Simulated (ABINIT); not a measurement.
Entries from a set of simulations; values are calculated unless marked as measured.

BaLiCl3 (Pm-3m): Raman and infrared activity. Symmetry: Pm-3m, No. 221, cubic system. The conventional cell has a = 4.718 Å, b = 4.718 Å, c = 4.718 Å, α = 90.00°, β = 90.00°, γ = 90.00°. Ba has 12 Cl at 3.34 Å nearest. Li has 6 Cl at 2.36 Å nearest. Nearest to Cl lie 2 Li at 2.36 Å and 4 Ba at 3.34 Å. Farther neighbours and most contacts between anions are not listed. The calculation used DFT LDA, scalar-relativistic, plane waves, PseudoDojo norm-conserving pseudopotentials in ABINIT 10.8.3, with cutoff 33 Ha, 4×4×4 k-mesh, nonlocal form Legendre, fixed occupations, q point (0, 0, 0), field response on, Raman on, tolvrs 1.00e-10 in one of its runs. The space group after relaxation is Pm-3m, the volume per atom is 21.0 Å³ and the highest optical zone-centre mode (no LO-TO term) is 358.6 cm⁻¹. The lowest optical zone-centre mode is 60.5 cm⁻¹. The highest mode moved by the LO-TO term is 397.6 cm⁻¹, the mean high-frequency dielectric constant is 3.69 and the largest Born charge in size (third of the trace) is 2.91 e. The mean static dielectric constant is 23.5. The imaginary optical modes at the zone centre (no q mesh in this session) are none. No mode is Raman active in this structure; the strongest infrared line lies at 359 cm⁻¹. At the LDA level the optical modes of BaLiCl3 (Pm-3m) at the zone centre (no LO-TO term) run from 61 to 359 cm⁻¹. The structure was built from a prototype and need not be the compound's stable phase. The program's warnings: input ival=0 not equal disk file ival=17
. These are harmonic frequencies at zero temperature: anharmonic shifts and linewidths and thermal expansion are left out. Spin-orbit coupling is left out, which can matter for the heavy elements here.

Wall times in the study that this comes from, which may hold more runs than are used here (ABINIT, LDA, BaLiCl3, 5 atoms, k-mesh 4×4×4), on shared hosts:

| run | cutoff | hardware | runs | wall time |
| --- | --- | --- | --- | --- |
| single point | 33 Ha | 4 MPI ranks of Arm Neoverse V1 | 2 | 7.3 to 14 s each |
| relax cell and atoms | 33 Ha | 4 MPI ranks of Arm Neoverse V1 | 2 | 28 to 91 s each |
| relax cell and atoms | 41 Ha | 4 MPI ranks of Arm Neoverse V1 | 1 | 62 s |
| non-self-consistent bands | 33 Ha | 4 MPI ranks of Arm Neoverse V1 | 1 | 11 s |
| zone-centre linear response | 33 Ha | 4 MPI ranks of Arm Neoverse V1 | 1 | 4.7 min |
| zone-centre analysis | 33 Ha | 1 thread of Arm Neoverse V1 | 1 | 1.5 s |

Each time is that of one step. Some steps read the files of earlier runs, which need not all be listed here.

[Hosts, paths, dates, database ids (printed as entryN), source tags and the programs' standing remarks are cut or masked in the printed files.]
